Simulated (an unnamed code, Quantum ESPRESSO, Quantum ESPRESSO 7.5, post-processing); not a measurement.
## 2H-CrTe2, 1 layer in an electric field

Wanted: polarisability and gap of 2H-CrTe2, 1 layer against a perpendicular field.

Main program and level: Quantum ESPRESSO 7.5; plane-wave DFT, LDA, GBRV ultrasoft pseudopotentials (geometry and cross-check by the unnamed code with PAW datasets; geometry under PBE).

Most raw output is cut from this account.

### Step 1. The structure

The cell holds 3 atoms: 2 Te and 1 Cr. Its edges and angles: a = 3.690 Å, b = 3.690 Å, c = 20.155 Å, α = 90.0°, β = 90.0°, γ = 120.0°. It derives from CrTe2. Vacuum lies along c.

This sheet is a model structure: its symmetry is held, and its stability is not tested here.

This run has no spin polarisation, although Cr can carry a moment. A spin-polarised state was not tried and may lie lower.

### Step 2. Geometry from the unnamed code

The geometry comes first, from a plane-wave PAW code, so that the later runs on this slab share one structure.

input.yaml reads:

```yaml
crystal:
  lattice:
    - [3.69, 0.0, 0.0]
    - [-1.845, 3.19563374, 0.0]
    - [0.0, 0.0, 20.1553769981]
  atoms:
    - { symbol: Te, position: [0.3333333333, 0.6666666667, 0.4217236919] }
    - { symbol: Cr, position: [0.0, 0.0, 0.5] }
    - { symbol: Te, position: [0.3333333333, 0.6666666667, 0.5782763081] }
kpoints:
  mp_grid: { grid: [12, 12, 1] }
hamiltonian:
  xc: pbe
scf:
  occupations: { method: fermi_dirac, width: 0.05 }
  convergence: { dr2_threshold: 1.0e-08 }
efield:
  axis: 3
  dipole_correction: true
  ramp_position: 0.97
  ramp_width: 0.04
relax:
  f_tol: 0.01
  cell: { fix: [c, alpha, beta] }
output:
  write_potential: true
  write_density: true
  volumetric_format: npy
```

The run is started by

```sh
dft run input.yaml --threads 4 --pin off --max-ram 8192MiB --backend cpu --events-out ev --progress --plain --runs-dir out
```

The job ended after 16 s (4 threads of Arm Neoverse V2, shared host; peak memory 0.55 GiB; 60 s of CPU time).

The steps of the relaxation:

| step | energy less that of the first step (eV) | largest force component (eV/Å) | pressure (GPa) | volume (Å³) |
| --- | --- | --- | --- | --- |
| 1 | 0.0000 | 0.9277 | -0.43 | 237.67 |
| 2 | -0.1149 | 0.9997 | -2.18 | 224.52 |
| 3 | -0.2472 | 0.3033 | -0.90 | 218.42 |
| 4 | -0.2711 | 0.0861 | 0.17 | 210.97 |
| 5 | -0.2718 | 0.0057 | -0.01 | 211.64 |
| 6* | -0.2702 | 0.0052 | -0.01 | 211.64 |

Relaxation steps marked * repeat the geometry before them on a plane-wave basis chosen anew for their cell, so energy and pressure can jump there.

Forces are held to the 6 operations that the run works with; a distortion that breaks them can't arise in this run.

| cell as run | before | after | change |
| --- | --- | --- | --- |
| a (Å) | 3.690 | 3.482 | -5.6 % |
| b (Å) | 3.690 | 3.482 | -5.6 % |

The atoms that moved most (Å, along periodic axes as changes of fractional coordinates times the final cell, across vacuum about the mean position):

| atom | dx | dy | dz | length |
| --- | --- | --- | --- | --- |
| Te1 | 0.000 | 0.000 | -0.130 | 0.130 |
| Te3 | 0.000 | 0.000 | 0.130 | 0.130 |

Final coordinates:

```xyz
3
Lattice="3.4820 0.0000 0.0000 -1.7410 3.0155 0.0000 0.0000 0.0000 20.1554" Properties=species:S:1:pos:R:3
Te    0.0000    2.0104    8.3702
Cr    0.0000    0.0000   10.0777
Te    0.0000    2.0104   11.7852
```

This step gave:

```
free energy                                                      : -17337.8936 eV
energy at zero smearing                                          : -17337.8935 eV
Fermi energy                                                     : 0.9920 eV
gap by band count                                                : 0.5288 eV
symmetry operations                                              : 6
dipole along the normal                                          : 1.97e-5 e·Å
vacuum level at the upper face over a Fermi level inside the gap : 4.552 eV
vacuum level at the lower face over a Fermi level inside the gap : 4.553 eV
```

### Step 3. Self-consistent run: no field

The zero-field run is the reference. tefield and dipfield are on already, so that all runs share k-points and boundary.

Level of this step: plane-wave DFT, LDA, GBRV ultrasoft pseudopotentials (Quantum ESPRESSO 7.5).

f0.in reads:

```
&control
  prefix = 'f0'
  outdir = './out'
  pseudo_dir = './pseudo'
  calculation = 'scf'
  tprnfor = .true.
  tefield = .true.
  dipfield = .true.
/
&system
  ibrav = 0
  nat = 3
  ntyp = 2
  ecutwfc = 40
  ecutrho = 200
  occupations = 'smearing'
  smearing = 'fd'
  degauss = 0.004
  edir = 3
  emaxpos = 0.97
  eopreg = 0.04
  eamp = 0.0
/
&electrons
  conv_thr = 1e-09
  mixing_beta = 0.4
  electron_maxstep = 120
  mixing_mode = 'plain'
/
ATOMIC_SPECIES
  Te  127.6000  te_lda_v1.uspp.F.UPF
  Cr  51.9961  cr_lda_v1.5.uspp.F.UPF
CELL_PARAMETERS angstrom
  3.48203831534851 -0.00000000000000 -0.00000000000000
  -1.74101915767426 3.01553363804258 -0.00000000000000
  -0.00000000000000 -0.00000000000000 20.15537699810000
ATOMIC_POSITIONS crystal
  Te  0.333333333333 0.666666666667 0.415283855339
  Cr  0.000000000000 -0.000000000000 0.500000010560
  Te  0.333333333333 0.666666666667 0.584716134101
K_POINTS automatic
  12 12 1 0 0 0
```

The run is started by

```sh
OMP_NUM_THREADS=1 mpirun -n 4 pw.x -nk 4 -in f0.in > f0.out
```

This step gave:

- free energy: -3109.8606 eV
- energy at zero smearing: -3109.8604 eV
- Fermi energy: -0.1693 eV
- dipole along the normal: 0 e·Å
- valence top, on the run's zero: -0.4276 eV
- conduction bottom, on the run's zero: 0.08493 eV
- gap by band count: 0.5125 eV

The run needed 13 iterations to bring the estimated error under 1e-09 Ry; the largest force on any atom, held or free, is 0.50 eV/Å.

### Step 4. Electrostatic potential

The vacuum level is read from the electrostatic potential (plot_num = 11), averaged over planes.

f0.pot.in reads:

```
&inputpp
  prefix = 'f0'
  outdir = './out'
  filplot = 'f0.pot.dat'
  plot_num = 11
/
```

The run is started by

```sh
OMP_NUM_THREADS=1 mpirun -n 4 pp.x -in f0.pot.in > f0.pot.out
```

Read from the output:

- slope of the potential above: 9.06e-5 eV/Å
- upper vacuum line continued to the top atoms, over the valence top: 5.087 eV
- slope of the potential below: -6.80e-5 eV/Å
- lower vacuum line continued to the bottom atoms, over the valence top: 5.087 eV
- vacuum level at the upper face over the valence top of the mesh: 5.088 eV
- vacuum level at the lower face over the valence top of the mesh: 5.088 eV

The vacuum is flat to 0.1 meV/Å, so its level is well defined. Inside the slab the curve depends on the local part of the pseudopotentials; only the vacuum level has a meaning of its own.

### Step 5. Band structure: no field

The density is frozen and the levels are solved along a path.

f0.bands.in is the input of step 3 with these lines changed:

```diff
@@ -1,7 +1,6 @@
 &control
-  prefix = 'f0'
+  prefix = 'f0.bands'
   outdir = './out'
   pseudo_dir = './pseudo'
-  calculation = 'scf'
-  tprnfor = .true.
+  calculation = 'bands'
   tefield = .true.
@@ -22,8 +21,9 @@
   eamp = 0.0
+  nbnd = 19
 /
 &electrons
-  conv_thr = 1e-09
+  conv_thr = 1e-07
   mixing_beta = 0.4
   electron_maxstep = 120
-  mixing_mode = 'plain'
+  mixing_mode = 'local-TF'
 /
@@ -40,3 +40,7 @@
   Te  0.333333333333 0.666666666667 0.584716134101
-K_POINTS automatic
-  12 12 1 0 0 0
+K_POINTS crystal_b
+4
+  0.0000000000 0.0000000000 0.0000000000 14
+  0.5000000000 0.0000000000 0.0000000000 14
+  0.3333333333 0.3333333333 0.0000000000 14
+  0.0000000000 0.0000000000 0.0000000000 1
```

The run is started by

```sh
cp -r out/f0.save out/f0.bands.save
cp out/f0.xml out/f0.bands.xml
OMP_NUM_THREADS=1 mpirun -n 4 pw.x -nk 4 -in f0.bands.in > f0.bands.out
```

Read from the output:

* valence top, on the run's zero: -0.4273 eV
* conduction bottom, on the run's zero: 0.08525 eV

Band numbers count within the set of bands kept for display. The electronic bands at the labelled points (eV, zero at the highest filled level of the SCF mesh; v1 is the highest filled band, c1 the lowest empty one):

| point | v4 | v3 | v2 | v1 | c1 | c2 | c3 | c4 |
| --- | --- | --- | --- | --- | --- | --- | --- | --- |
| Γ | -1.24 | -0.65 | -0.65 | -0.25 | 3.06 | 3.06 | 3.06 | 3.06 |
| halfway | -1.28 | -1.15 | -0.90 | -0.49 | 1.04 | 1.57 | 1.71 | 2.96 |
| M | -1.80 | -1.26 | -0.65 | -0.46 | 0.76 | 0.89 | 2.59 | 2.86 |
| halfway | -2.44 | -2.31 | -1.24 | -0.16 | 0.68 | 1.10 | 1.69 | 2.77 |
| K | -3.29 | -2.84 | -1.26 | 0.00 | 0.51 | 1.23 | 1.43 | 2.98 |
| halfway | -1.98 | -1.41 | -0.84 | -0.38 | 0.95 | 1.15 | 1.38 | 2.60 |
| Γ | -1.24 | -0.65 | -0.65 | -0.25 | 3.06 | 3.06 | 3.06 | 3.06 |

Along this path the valence top lies at K and the conduction bottom at K.

### Step 6. SCF with pw.x: field 0.1 V/Å

eamp is the field in Hartree atomic units (1 a.u. = 51.42 V/Å). With dipfield on, it is the field in the vacuum beside an isolated sheet. The run starts from the density of the one before.

f1.in is the input of step 3 with these lines changed:

```diff
@@ -1,3 +1,3 @@
 &control
-  prefix = 'f0'
+  prefix = 'f1'
   outdir = './out'
@@ -21,3 +21,3 @@
   eopreg = 0.04
-  eamp = 0.0
+  eamp = 0.00194469
 /
@@ -28,2 +28,3 @@
   mixing_mode = 'plain'
+  startingpot = 'file'
 /
```

The run is started by

```sh
cp -r out/f0.save out/f1.save
OMP_NUM_THREADS=1 mpirun -n 4 pw.x -nk 4 -in f1.in > f1.out
```

This step gave:

- free energy: -3109.8624 eV
- energy at zero smearing: -3109.8622 eV
- Fermi energy: -0.1558 eV
- dipole along the normal: 0.03585 e·Å
- valence top, on the run's zero: -0.4141 eV
- conduction bottom, on the run's zero: 0.09842 eV

The dipole goes from -0.0000 to 0.0359 e Å, 0.3585 e Å per V/Å.

### Step 7. Electrostatic potential

f1.pot.in reads:

```
&inputpp
  prefix = 'f1'
  outdir = './out'
  filplot = 'f1.pot.dat'
  plot_num = 11
/
```

The run is started by

```sh
OMP_NUM_THREADS=1 mpirun -n 4 pp.x -in f1.pot.in > f1.pot.out
```

Numbers from this step:

- slope of the potential above: 0.1001 eV/Å
- upper vacuum line continued to the top atoms, over the valence top: 4.950 eV
- slope of the potential below: 0.09992 eV/Å
- lower vacuum line continued to the bottom atoms, over the valence top: 5.226 eV

The slope in the vacuum is 0.100 eV/Å for an applied 0.10 V/Å, as it should be.

### Step 8. SCF with pw.x: field 0.2 V/Å

f2.in is the input of step 6 with these lines changed:

```diff
@@ -1,3 +1,3 @@
 &control
-  prefix = 'f1'
+  prefix = 'f2'
   outdir = './out'
@@ -21,3 +21,3 @@
   eopreg = 0.04
-  eamp = 0.00194469
+  eamp = 0.00388938
 /
```

The run is started by

```sh
cp -r out/f0.save out/f2.save
OMP_NUM_THREADS=1 mpirun -n 4 pw.x -nk 4 -in f2.in > f2.out
```

Read from the output:

```
free energy                          : -3109.8678 eV
energy at zero smearing              : -3109.8675 eV
Fermi energy                         : -0.1437 eV
dipole along the normal              : 0.07174 e·Å
valence top, on the run's zero       : -0.4020 eV
conduction bottom, on the run's zero : 0.1105 eV
```

The dipole goes from -0.0000 to 0.0717 e Å, 0.3587 e Å per V/Å.

### Step 9. Potential by pp.x

f2.pot.in reads:

```
&inputpp
  prefix = 'f2'
  outdir = './out'
  filplot = 'f2.pot.dat'
  plot_num = 11
/
```

The run is started by

```sh
OMP_NUM_THREADS=1 mpirun -n 4 pp.x -in f2.pot.in > f2.pot.out
```

This step gave:

| Property | Result |
| --- | --- |
| slope of the potential above | 0.2001 eV/Å |
| upper vacuum line continued to the top atoms, over the valence top | 4.815 eV |
| slope of the potential below | 0.1999 eV/Å |
| lower vacuum line continued to the bottom atoms, over the valence top | 5.368 eV |

The slope in the vacuum is 0.200 eV/Å for an applied 0.20 V/Å, as it should be.

### Step 10. Band structure: field 0.2 V/Å

f2.bands.in is the input of step 5 with these lines changed:

```diff
@@ -1,3 +1,3 @@
 &control
-  prefix = 'f0.bands'
+  prefix = 'f2.bands'
   outdir = './out'
@@ -20,3 +20,3 @@
   eopreg = 0.04
-  eamp = 0.0
+  eamp = 0.00388938
   nbnd = 19
```

The run is started by

```sh
cp -r out/f2.save out/f2.bands.save
cp out/f2.xml out/f2.bands.xml
OMP_NUM_THREADS=1 mpirun -n 4 pw.x -nk 4 -in f2.bands.in > f2.bands.out
```

This step gave:

- valence top, on the run's zero: -0.4018 eV
- conduction bottom, on the run's zero: 0.1107 eV

Band numbers count within the set of bands kept for display. The electronic bands at the labelled points (eV, zero at the highest filled level of the SCF mesh; v1 is the highest filled band, c1 the lowest empty one):

| point | v4 | v3 | v2 | v1 | c1 | c2 | c3 | c4 |
| --- | --- | --- | --- | --- | --- | --- | --- | --- |
| Γ | -1.24 | -0.65 | -0.65 | -0.25 | 3.05 | 3.05 | 3.07 | 3.07 |
| halfway | -1.28 | -1.15 | -0.90 | -0.49 | 1.04 | 1.57 | 1.71 | 2.96 |
| M | -1.80 | -1.26 | -0.65 | -0.46 | 0.76 | 0.89 | 2.59 | 2.86 |
| halfway | -2.44 | -2.31 | -1.24 | -0.16 | 0.68 | 1.10 | 1.69 | 2.77 |
| K | -3.29 | -2.84 | -1.26 | 0.00 | 0.51 | 1.23 | 1.43 | 2.98 |
| halfway | -1.98 | -1.41 | -0.84 | -0.38 | 0.95 | 1.15 | 1.38 | 2.60 |
| Γ | -1.24 | -0.65 | -0.65 | -0.25 | 3.05 | 3.05 | 3.07 | 3.07 |

Upper empty bands that drop with the field can be states of the vacuum, held by the sawtooth; they depend on the cell's width.

Along this path the valence top lies at K and the conduction bottom at K.

### Step 11. Ground state: field -0.2 V/Å

f3.in is the input of step 8 with these lines changed:

```diff
@@ -1,3 +1,3 @@
 &control
-  prefix = 'f2'
+  prefix = 'f3'
   outdir = './out'
@@ -21,3 +21,3 @@
   eopreg = 0.04
-  eamp = 0.00388938
+  eamp = -0.00388938
 /
```

The run is started by

```sh
cp -r out/f0.save out/f3.save
OMP_NUM_THREADS=1 mpirun -n 4 pw.x -nk 4 -in f3.in > f3.out
```

Read from the output:

| Item | Value |
| --- | --- |
| Fermi energy | -0.1997 eV |
| dipole along the normal | -0.07174 e·Å |
| valence top, on the run's zero | -0.4579 eV |
| conduction bottom, on the run's zero | 0.05458 eV |

The dipole goes from -0.0000 to -0.0717 e Å, 0.3587 e Å per V/Å.

### Step 12. Electrostatic potential

f3.pot.in reads:

```
&inputpp
  prefix = 'f3'
  outdir = './out'
  filplot = 'f3.pot.dat'
  plot_num = 11
/
```

The run is started by

```sh
OMP_NUM_THREADS=1 mpirun -n 4 pp.x -in f3.pot.in > f3.pot.out
```

Numbers from this step:

| Property | Result |
| --- | --- |
| slope of the potential above | -0.1999 eV/Å |
| upper vacuum line continued to the top atoms, over the valence top | 5.367 eV |
| slope of the potential below | -0.2000 eV/Å |
| lower vacuum line continued to the bottom atoms, over the valence top | 4.815 eV |

The slope in the vacuum is -0.200 eV/Å for an applied -0.20 V/Å, as it should be.

Each curve counts from the valence top of its own run.

The runs together. Table of potential energy by z:

| z (Å) | potential at 0 V/Å (eV) | potential at 0.1 V/Å (eV) | potential at 0.2 V/Å (eV) | potential at -0.2 V/Å (eV) |
| --- | --- | --- | --- | --- |
| 0 | 5.09 | 4.74 | 4.39 | 5.79 |
| 1 | 5.09 | 4.49 | 3.89 | 6.29 |
| 2 | 5.09 | 4.59 | 4.09 | 6.09 |
| 3 | 5.09 | 4.69 | 4.29 | 5.89 |
| 4 | 5.09 | 4.79 | 4.49 | 5.69 |
| 5 | 5.08 | 4.88 | 4.69 | 5.48 |
| 6 | 4.99 | 4.89 | 4.79 | 5.20 |
| 7 | 3.55 | 3.52 | 3.49 | 3.61 |
| 8 | 15.3 | 15.3 | 15.3 | 15.3 |
| 9 | 4.88 | 4.87 | 4.87 | 4.88 |
| 10 | -10.8 | -10.8 | -10.8 | -10.8 |
| 11 | -0.0166 | -0.0142 | -0.0108 | -0.0227 |
| 12 | 19.8 | 19.8 | 19.8 | 19.8 |
| 13 | 2.75 | 2.78 | 2.80 | 2.70 |
| 14 | 4.94 | 5.03 | 5.13 | 4.76 |
| 15 | 5.08 | 5.26 | 5.45 | 4.71 |
| 16 | 5.09 | 5.37 | 5.66 | 4.52 |
| 17 | 5.09 | 5.47 | 5.86 | 4.33 |
| 18 | 5.09 | 5.57 | 6.06 | 4.13 |
| 19 | 5.09 | 5.67 | 6.26 | 3.93 |
| 20 | 5.09 | 4.99 | 4.90 | 5.28 |

### Step 13. Band structure: field -0.2 V/Å

f3.bands.in is the input of step 10 with these lines changed:

```diff
@@ -1,3 +1,3 @@
 &control
-  prefix = 'f2.bands'
+  prefix = 'f3.bands'
   outdir = './out'
@@ -20,3 +20,3 @@
   eopreg = 0.04
-  eamp = 0.00388938
+  eamp = -0.00388938
   nbnd = 19
```

The run is started by

```sh
cp -r out/f3.save out/f3.bands.save
cp out/f3.xml out/f3.bands.xml
OMP_NUM_THREADS=1 mpirun -n 4 pw.x -nk 4 -in f3.bands.in > f3.bands.out
```

This step gave:

* valence top, on the run's zero: -0.4577 eV
* conduction bottom, on the run's zero: 0.05486 eV

Band numbers count within the set of bands kept for display. Electronic bands along the path, in eV, zero at the highest filled level of the SCF mesh; v1 is the highest filled band, c1 the lowest empty one:

(Unchanged from step 10.)

Upper empty bands that drop with the field can be states of the vacuum, held by the sawtooth; they depend on the cell's width.

Along this path the valence top lies at K and the conduction bottom at K.

### Step 14. Valence density

The density shows how far the electrons spill into the vacuum.

f0.rho.in reads:

```
&inputpp
  prefix = 'f0'
  outdir = './out'
  filplot = 'f0.rho.dat'
  plot_num = 0
/
```

The run is started by

```sh
OMP_NUM_THREADS=1 mpirun -n 4 pp.x -in f0.rho.in > f0.rho.out
```

Read from the output:

| Item | Value |
| --- | --- |
| electrons by integration | 26.00 e |

Mean over planes. Valence density, planar mean against z:

z (Å), valence density, planar mean (e/Å³) and a bar:
```
        4       0.00 
        5       0.00 
        6       0.00 
        7       0.06 #
        8       0.25 #####
        9       0.31 #######
       10       1.37 ##############################
       11       0.32 #######
       12       0.25 ######
       13       0.09 ##
       14       0.01 
       15       0.00 
       16       0.00
```

Valence density in the ca plane at fractional y = 0.667, with atoms of Te within 0.2 Å of it. It is the smooth field of the valence electrons, not physical close to the nuclei.

Ten even steps from '0' (0.00 e/Å³) to '9' (0.50 e/Å³), each cell a mean:
```
00000000000000000123344455444432100000000000
00000000000000000112333466433321100000000000
00000000000000000135665444455653200000000000
00000000000000001479998544589997410000000000
00000000000000013796579644697569731000000000
00000000000000013983458744795438941000000000
00000000000000013895469744796449831000000000
00000000000000002598899644699889520000000000
00000000000000001257876544567875210000000000
```
Columns run along c (16.0 Å, from fractional 0.06 to 0.85 of the cell), rows up along a (3.5 Å). Atoms in or near the plane, at fractional coordinates: Te at (0.42, 0.33), Te at (0.58, 0.33).

The density integrates to 26.000 electrons, as the 26 of the input ask.

### Step 15. Density by pp.x

f2.rho.in reads:

```
&inputpp
  prefix = 'f2'
  outdir = './out'
  filplot = 'f2.rho.dat'
  plot_num = 0
/
```

The run is started by

```sh
OMP_NUM_THREADS=1 mpirun -n 4 pp.x -in f2.rho.in > f2.rho.out
```

### Step 16. Charge moved by a field of 0.2 V/Å

This step gave:

- largest charge moved across a plane: 0.001118 e/Å²
- dipole step: -1.237 eV

The planar mean by z:

| z (Å) | planar mean (e/Å³) |
| --- | --- |
| 1 | 7.9e-9 |
| 2 | 7.2e-8 |
| 3 | 5.8e-7 |
| 4 | 4.8e-6 |
| 5 | 3.7e-5 |
| 6 | 2.3e-4 |
| 7 | 6.6e-4 |
| 8 | 1.1e-4 |
| 9 | 5.7e-5 |
| 10 | 7.2e-6 |
| 11 | 2.2e-5 |
| 12 | -1.3e-4 |
| 13 | -6.7e-4 |
| 14 | -2.7e-4 |
| 15 | -4.3e-5 |
| 16 | -5.0e-6 |
| 17 | -5.1e-7 |
| 18 | -5.1e-8 |

Table of running integral, electrons below z by z:

| z (Å) | running integral, electrons below z (e/Å²) |
| --- | --- |
| 2.5 | 1.1e-7 |
| 3.0 | 3.1e-7 |
| 3.5 | 8.9e-7 |
| 4.0 | 2.5e-6 |
| 4.5 | 7.3e-6 |
| 5.0 | 2.0e-5 |
| 5.5 | 5.5e-5 |
| 6.0 | 1.4e-4 |
| 6.5 | 3.2e-4 |
| 7.0 | 6.1e-4 |
| 7.5 | 9.0e-4 |
| 8.0 | 1.0e-3 |
| 8.5 | 0.00106 |
| 9.0 | 0.00112 |
| 9.5 | 0.00107 |
| 10.0 | 0.00104 |
| 10.5 | 0.00107 |
| 11.0 | 0.00112 |
| 11.5 | 0.00107 |
| 12.0 | 0.00100 |
| 12.5 | 9.1e-4 |
| 13.0 | 6.2e-4 |
| 13.5 | 3.2e-4 |
| 14.0 | 1.4e-4 |
| 14.5 | 5.1e-5 |
| 15.0 | 1.8e-5 |
| 15.5 | 6.0e-6 |
| 16.0 | 1.9e-6 |
| 16.5 | 6.1e-7 |
| 17.0 | 1.9e-7 |
| 17.5 | 6.1e-8 |

(Continued in part 2 of 2.)

[Logs are printed without paths, hosts, clocks, repeated set-up lines and the standing remarks that a program may print on its own settings, such as how far it seeks lower states.]

[Hosts, paths, dates, database ids (printed as entryN), source tags and the programs' standing remarks are cut or masked in the printed files.]

[Maps of the electrostatic potential energy from the unnamed code leave out the sawtooth potential of an applied field or a dipole correction, so their vacuum need not be flat; planar profiles and work functions include it.]
